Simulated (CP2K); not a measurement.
Imidazole has these distinct N atoms: N3 (bonded to 2 C and H) and N5 (bonded to 2 C).

```xyz
9

C    -0.8131   -0.9363    0.0783
C    -0.8997    0.4099   -0.2036
N     0.3986    0.8790   -0.1232
C     1.1996   -0.1889    0.1978
N     0.4961   -1.3028    0.3291
H    -1.6183   -1.6625    0.1182
H    -1.7337    1.0587   -0.4416
H     0.6969    1.8360   -0.2765
H     2.2735   -0.0931    0.3216
```

Their partial N K spectra (CP2K XAS_TDP, all-electron GAPW, PBEh(45%), aug-cc-pVDZ, TDA, GW2X-corrected core level, no relativity) are given in random order, each times the number of alike atoms.

Gaussian full width 0.5 eV, oscillator strength per eV, alike atoms added, rows of zeros left out:

```
E (eV)  curve 1  curve 2
400.25    0.011    0.000
400.50    0.063    0.000
400.75    0.092    0.000
401.00    0.034    0.000
401.25    0.003    0.000
402.50    0.000    0.001
402.75    0.000    0.010
403.00    0.001    0.049
403.25    0.003    0.061
403.50    0.005    0.020
403.75    0.003    0.009
404.00    0.004    0.026
404.25    0.005    0.023
404.50    0.002    0.005
405.50    0.001    0.000
405.75    0.005    0.000
406.00    0.020    0.002
406.25    0.023    0.003
406.50    0.014    0.005
406.75    0.013    0.011
407.00    0.011    0.011
407.25    0.019    0.010
407.50    0.029    0.013
407.75    0.026    0.029
408.00    0.024    0.044
408.25    0.018    0.027
408.50    0.011    0.020
408.75    0.005    0.023
409.00    0.005    0.024
409.25    0.010    0.021
409.50    0.015    0.019
409.75    0.007    0.021
410.00    0.002    0.016
410.25    0.005    0.013
410.50    0.015    0.006
410.75    0.013    0.004
411.00    0.007    0.004
```

Question: Which curve belongs to which atom?

Curve 1: N5 (bonded to 2 C), leading line at 400.69 eV (f = 0.051 an atom), ionisation energy 405.03 eV, term value 4.34 eV. Curve 2: N3 (bonded to 2 C and H), leading line at 403.17 eV (f = 0.035 an atom), ionisation energy 407.13 eV, term value 3.96 eV. The leading line of an atom is its first one with 35 % of the strongest within 2.5 eV of its lowest line over the strength cut. A line lies at the core ionisation energy, which rises as an atom loses charge to its neighbours or to a π system, less the term value, which is large for a low π* or σ* orbital with weight on that atom.

Cost of the run (CP2K, core-level spectrum, PBEh(45%), all-electron, C3H4N2, 9 atoms, basis aug-cc-pVDZ): 22 s of wall time on 2 threads of Arm Neoverse V1, shared host.

[Banner, clock and machine lines of the logs are left out without a mark of their own.]

[Logs are printed without paths, hosts, clocks, repeated set-up lines and the standing remarks that a program may print on its own settings, such as how far it seeks lower states.]

[Hosts, paths, dates, database ids (printed as entryN), source tags and the programs' standing remarks are cut or masked in the printed files.]
